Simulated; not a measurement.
Entries from a set of simulations; values are calculated unless marked as measured.

**How much does Zr in Cu(100), 2x2 scatter?**

The cell holds 56 atoms: 55 Cu and 1 Zr. Its edges and angles: a = 5.112 Å, b = 5.112 Å, c = 25.305 Å, α = 90.0°, β = 90.0°, γ = 90.0°. It derives from Cu. Regions: lead, 32 atoms (32 Cu); scattering region, 24 atoms (23 Cu and 1 Zr). The structure is stacked along c, and the current runs across the ab planes.

```
method                                                            : plane-wave DFT, PBE, PAW files; relaxation with the lead's layers held; PAW set soft_1 (and 2 further levels or steps)
program                                                           : unnamed code
settings of one run                                               : cutoff 420 eV, 4×4×1 k-mesh, Fermi-Dirac occupations, smearing width 0.1 eV, face Cu(100), defect Zr, site substitutional, lateral cell 2x2, PAW set soft 1
cost                                                              : 3 runs, 21 min in all on 4 threads of Arm Neoverse V1, shared host (the runs of this entry)
notes                                                             : This run has no spin polarisation although its electron count is odd. The program’s warnings: symmetry narrowed by constraints.
share of channels that pass, rigid                                : 0.588
area resistance, rigid                                            : 0.656 fΩ m²
resistivity per at.% from the area resistance, times 3/4, rigid   : 10.9 µΩ cm
share of channels that pass, relaxed                              : 0.588
area resistance, relaxed                                          : 0.660 fΩ m²
resistivity per at.% from the area resistance, times 3/4, relaxed : 11.0 µΩ cm
```

The plane of defects adds 0.66 fΩ m². Scaled to one atomic per cent that is 15 µΩ cm as it stands and 11 with the factor 3/4 for isotropic scattering on a spherical Fermi surface; with the reflection in place of the resistance taken as linear in the density it would be 6.4. These are rough estimates of the dilute value, not bounds. One Zr in each 2x2 cell reflects 41 % of the lead's channels.

[Logs are printed without paths, hosts, clocks, repeated set-up lines and the standing remarks that a program may print on its own settings, such as how far it seeks lower states.]

[Hosts, paths, dates, database ids (printed as entryN), source tags and the programs' standing remarks are cut or masked in the printed files.]
